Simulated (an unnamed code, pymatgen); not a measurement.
## Na2CuNiO4: diffraction from a script

Wanted: positions, intensities and indices of the lines of Na2CuNiO4. The structure is made up (other elements in a known structure type) and was relaxed with DFT (PBE) in that symmetry; it need not be stable.

Library: pymatgen 2026.9.24; kinematic powder X-ray diffraction, neutral independent atoms without anomalous dispersion, Lorentz-polarisation factor of an unpolarised beam without monochromator. For the neutron runs: kinematic powder neutron diffraction, constant wavelength, bound coherent scattering lengths of natural elements, Lorentz factor 1/(sin² θ cos θ), nuclear scattering alone.

## Run 1: X-rays of λ = 1 Å

Contents of run.py:

```python
from pymatgen.analysis.diffraction.xrd import XRDCalculator
from pymatgen.core import Lattice, Structure

s = Structure.from_spacegroup(
    "R-3m", Lattice.hexagonal(3.01223, 31.57091),
    ["Cu", "Ni", "Na", "O", "O"],
    [[2/3, 1/3, 0.83333],
     [0, 0, 0],
     [0, 0, 0.75004],
     [2/3, 1/3, 0.69757],
     [0, 0, 0.86731]], tol=1e-3)
print(s.composition.formula, "|", len(s), "sites | density %.3f g/cm^3" % s.density)
calc = XRDCalculator(wavelength=1, debye_waller_factors={"Cu": 1.04, "Ni": 0.71, "Na": 1.33, "O": 1.37})
pat = calc.get_pattern(s, two_theta_range=(0, 40))
print("2theta      d       I   hkl x multiplicity")
for tt, d, i, hkls in zip(pat.x, pat.d_hkls, pat.y, pat.hkls):
    if i >= 1:
        print("%7.3f %7.4f %7.2f  " % (tt, d, i) + " ".join("(" + " ".join(map(str, h["hkl"])) + ")x%d" % h["multiplicity"] for h in hkls))
```

```console
$ python run.py
```

```text
Na6 Cu3 Ni3 O12 | 24 sites | density 4.663 g/cm^3
2theta      d       I   hkl x multiplicity
 10.905  5.2618   72.17  (0 0 0 6)x2
 21.911  2.6309   18.25  (0 0 0 12)x2
 22.404  2.5738   18.18  (1 0 -1 2)x12
 23.292  2.4769   37.55  (1 0 -1 4)x12
 26.566  2.1762  100.00  (1 0 -1 8)x12
 28.793  2.0110    4.12  (1 0 -1 10)x12
 34.085  1.7060   12.87  (1 0 -1 14)x12
 37.050  1.5737   26.23  (1 0 -1 16)x12
 38.778  1.5061   26.55  (2 -1 -1 0)x6
```

Run time: 1.2 s on 4 threads of Arm Neoverse V2 (shared host), peak memory 0.17 GiB.

9 lines are printed; the strongest is 018 at 26.57° (d = 2.176 Å).

## Run 2: neutrons of λ = 1.5402 Å

File sample.cif:

```cif
data_sample
_cell_length_a 3.01223
_cell_length_b 3.01223
_cell_length_c 31.57091
_cell_angle_alpha 90.0000
_cell_angle_beta 90.0000
_cell_angle_gamma 120.0000
_space_group_name_H-M_alt 'R-3m'
_space_group_IT_number 166
loop_
_space_group_symop_operation_xyz
  'x,y,z'
  '-x,-y,-z'
  '-y,x-y,z'
  'y,-x+y,-z'
  '-x+y,-x,z'
  'x-y,x,-z'
  'y,x,-z'
  '-y,-x,z'
  'x-y,-y,-z'
  '-x+y,y,z'
  '-x,-x+y,-z'
  'x,x-y,z'
  'x+333333/1000000,y+666667/1000000,z+666667/1000000'
  '-x+333333/1000000,-y+666667/1000000,-z+666667/1000000'
  '-y+333333/1000000,x-y+666667/1000000,z+666667/1000000'
  'y+333333/1000000,-x+y+666667/1000000,-z+666667/1000000'
  '-x+y+333333/1000000,-x+666667/1000000,z+666667/1000000'
  'x-y+333333/1000000,x+666667/1000000,-z+666667/1000000'
  'y+333333/1000000,x+666667/1000000,-z+666667/1000000'
  '-y+333333/1000000,-x+666667/1000000,z+666667/1000000'
  'x-y+333333/1000000,-y+666667/1000000,-z+666667/1000000'
  '-x+y+333333/1000000,y+666667/1000000,z+666667/1000000'
  '-x+333333/1000000,-x+y+666667/1000000,-z+666667/1000000'
  'x+333333/1000000,x-y+666667/1000000,z+666667/1000000'
  'x+666667/1000000,y+333333/1000000,z+333333/1000000'
  '-x+666667/1000000,-y+333333/1000000,-z+333333/1000000'
  '-y+666667/1000000,x-y+333333/1000000,z+333333/1000000'
  'y+666667/1000000,-x+y+333333/1000000,-z+333333/1000000'
  '-x+y+666667/1000000,-x+333333/1000000,z+333333/1000000'
  'x-y+666667/1000000,x+333333/1000000,-z+333333/1000000'
  'y+666667/1000000,x+333333/1000000,-z+333333/1000000'
  '-y+666667/1000000,-x+333333/1000000,z+333333/1000000'
  'x-y+666667/1000000,-y+333333/1000000,-z+333333/1000000'
  '-x+y+666667/1000000,y+333333/1000000,z+333333/1000000'
  '-x+666667/1000000,-x+y+333333/1000000,-z+333333/1000000'
  'x+666667/1000000,x-y+333333/1000000,z+333333/1000000'
loop_
_atom_site_label
_atom_site_type_symbol
_atom_site_fract_x
_atom_site_fract_y
_atom_site_fract_z
_atom_site_occupancy
  Cu1 Cu 0.666667 0.333333 0.833333 1
  Ni1 Ni 0.000000 0.000000 0.000000 1
  Na1 Na 0.000000 0.000000 0.75004 1
  O1 O 0.666667 0.333333 0.69757 1
  O2 O 0.000000 0.000000 0.86731 1
```

Contents of run.py:

```python
from pymatgen.analysis.diffraction.neutron import NDCalculator
from pymatgen.core import Structure

s = Structure.from_file("sample.cif")
print(s.composition.formula, "|", len(s), "sites | density %.3f g/cm^3" % s.density)
calc = NDCalculator(wavelength=1.5402)
pat = calc.get_pattern(s, two_theta_range=(5, 80))
print("two_theta,d_spacing,intensity,reflections")
for tt, d, i, hkls in zip(pat.x, pat.d_hkls, pat.y, pat.hkls):
    if i < 1:
        continue
    print(f"{tt:.3f},{d:.4f},{i:.2f}," + " ".join("(" + " ".join(map(str, h["hkl"])) + ")x%d" % h["multiplicity"] for h in hkls))
```

```console
$ python run.py
```

```text
Na6 Cu3 Ni3 O12 | 24 sites | density 4.663 g/cm^3
two_theta,d_spacing,intensity,reflections
8.393,10.5236,3.04,(0 0 0 3)x2
16.832,5.2618,30.34,(0 0 0 6)x2
34.041,2.6309,1.30,(0 0 0 12)x2
34.821,2.5738,4.23,(1 0 -1 2)x12
41.449,2.1762,100.00,(1 0 -1 8)x12
53.668,1.7060,22.95,(1 0 -1 14)x12
58.596,1.5737,40.43,(1 0 -1 16)x12
61.503,1.5061,57.99,(2 -1 -1 0)x6
64.261,1.4480,16.10,(2 -1 -1 6)x12
69.531,1.3505,5.42,(1 0 -1 20)x12
71.666,1.3155,5.71,(0 0 0 24)x2
72.197,1.3071,2.27,(2 -1 -1 12)x12
72.659,1.2999,1.28,(2 0 -2 2)x12
75.538,1.2574,19.70,(1 0 -1 22)x12
76.900,1.2384,38.68,(2 0 -2 8)x12
```

Run time: 1.4 s on 4 threads of Arm Neoverse V2, on a shared host, peak memory 0.17 GiB.

15 lines are printed; the strongest is 018 at 41.45° (d = 2.176 Å).

## Run 3

Contents of run.py:

```python
from pymatgen.analysis.diffraction.xrd import XRDCalculator
from pymatgen.core import Structure

s = Structure.from_file("sample.cif")
print(s.composition.formula, "|", len(s), "sites | density %.3f g/cm^3" % s.density)
calc = XRDCalculator(wavelength=8.048, debye_waller_factors={"Cu": 0.57, "Ni": 0.63, "Na": 0.77, "O": 1.17})
pat = calc.get_pattern(s, two_theta_range=(5, 90))
from math import pi
print("  2theta        Q        d        I  hkl")
for tt, d, i, hkls in zip(pat.x, pat.d_hkls, pat.y, pat.hkls):
    if i >= 1:
        print(f"{tt:8.3f} {2 * pi / d:8.4f} {d:8.4f} {i:8.2f}  " + " ".join("(" + " ".join(map(str, h["hkl"])) + ")x%d" % h["multiplicity"] for h in hkls))
```

```console
$ python run.py
```

```text
Na6 Cu3 Ni3 O12 | 24 sites | density 4.663 g/cm^3
  2theta        Q        d        I  hkl
  44.962   0.5971  10.5236   100.00  (0 0 0 3)x2
```

It took 1.2 s on 4 threads of Arm Neoverse V2 (shared host), peak memory 0.24 GiB.

What went wrong?

The fault: photon energy in keV typed as the wavelength. 8.048 keV is λ = 12.398/8.048 = 1.5406 Å. At λ = 8.048 Å only planes with d > λ/2 = 4.02 Å can diffract. This output isn't the pattern of the compound under the conditions meant.

## Run 4: Co Kα (mean) X-rays, λ = 1.79026 Å

File run.py:

```python
from pymatgen.analysis.diffraction.xrd import XRDCalculator
from pymatgen.io.cif import CifParser

s = CifParser("sample.cif", occupancy_tolerance=1.01).parse_structures(primitive=False)[0]
print(s.composition.formula, "|", len(s), "sites | density %.3f g/cm^3" % s.density)
calc = XRDCalculator(wavelength="CoKa")
pat = calc.get_pattern(s, two_theta_range=(10, 75))
rows = sorted(zip(pat.y, pat.x, pat.d_hkls, pat.hkls), key=lambda r: -r[0])[:25]
print("the strongest lines\n     I   2theta       d  hkl")
for i, tt, d, hkls in rows:
    print("%6.1f %8.3f %7.4f  " % (i, tt, d) + " ".join("(" + " ".join(map(str, h["hkl"])) + ")x%d" % h["multiplicity"] for h in hkls))
```

```console
$ python run.py
```

```text
Na6 Cu3 Ni3 O12 | 24 sites | density 4.663 g/cm^3
the strongest lines
     I   2theta       d  hkl
 100.0   48.577  2.1762  (1 0 -1 8)x12
  74.3   19.589  5.2618  (0 0 0 6)x2
  36.9   42.372  2.4769  (1 0 -1 4)x12
  27.9   72.930  1.5061  (2 -1 -1 0)x6
  26.9   69.334  1.5737  (1 0 -1 16)x12
  18.1   39.783  2.6309  (0 0 0 12)x2
  17.6   40.705  2.5738  (1 0 -1 2)x12
  12.5   63.296  1.7060  (1 0 -1 14)x12
   3.7   52.862  2.0110  (1 0 -1 10)x12
   0.4   61.375  1.7539  (0 0 0 18)x2
   0.1   60.475  1.7775  (1 0 -1 13)x12
   0.1   43.588  2.4110  (1 0 -1 5)x12
   0.1   46.707  2.2581  (1 0 -1 7)x12
   0.0   40.279  2.5998  (1 0 -1 1)x12
   0.0   73.084  1.5034  (0 0 0 21)x2
   0.0   55.252  1.9304  (1 0 -1 11)x12
   0.0   29.568  3.5079  (0 0 0 9)x2
   0.0   72.551  1.5129  (1 0 -1 17)x12
   0.0   73.795  1.4909  (2 -1 -1 3)x12
   0.0   50.339  2.1047  (0 0 0 15)x2
```

Run time: 1.2 s on 4 threads of Arm Neoverse V2, on a shared host, peak memory 0.24 GiB.

20 lines are printed; the strongest is 018 at 48.58° (d = 2.176 Å).

**Reading.** The cell of run 1 is trigonal, R-3m. All indices obey -h+k+l=3n, so the lattice is rhombohedrally centred (R). The space group sets no further condition on zones or rows. Absences alone leave R3, R-3, R32, R3m and R-3m; intensities must choose among them. The listed lines don't settle it: they also obey conditions that the true group lacks (for one, 0kl: l=2n), since the lines that break them are weak, overlapped or out of range. Groups such as R3c and R-3c, each with conditions of its own, can't be excluded from this list. The lines of run 1 alone also index on a smaller cell. pymatgen writes hexagonal indices with four numbers and prints one member of each family of equal d, which need not be the member that the centring allows; its multiplicities count absent members too.

[Logs are printed without paths, hosts, clocks, repeated set-up lines and the standing remarks that a program may print on its own settings, such as how far it seeks lower states.]

[A formula made up here can match a known compound.]
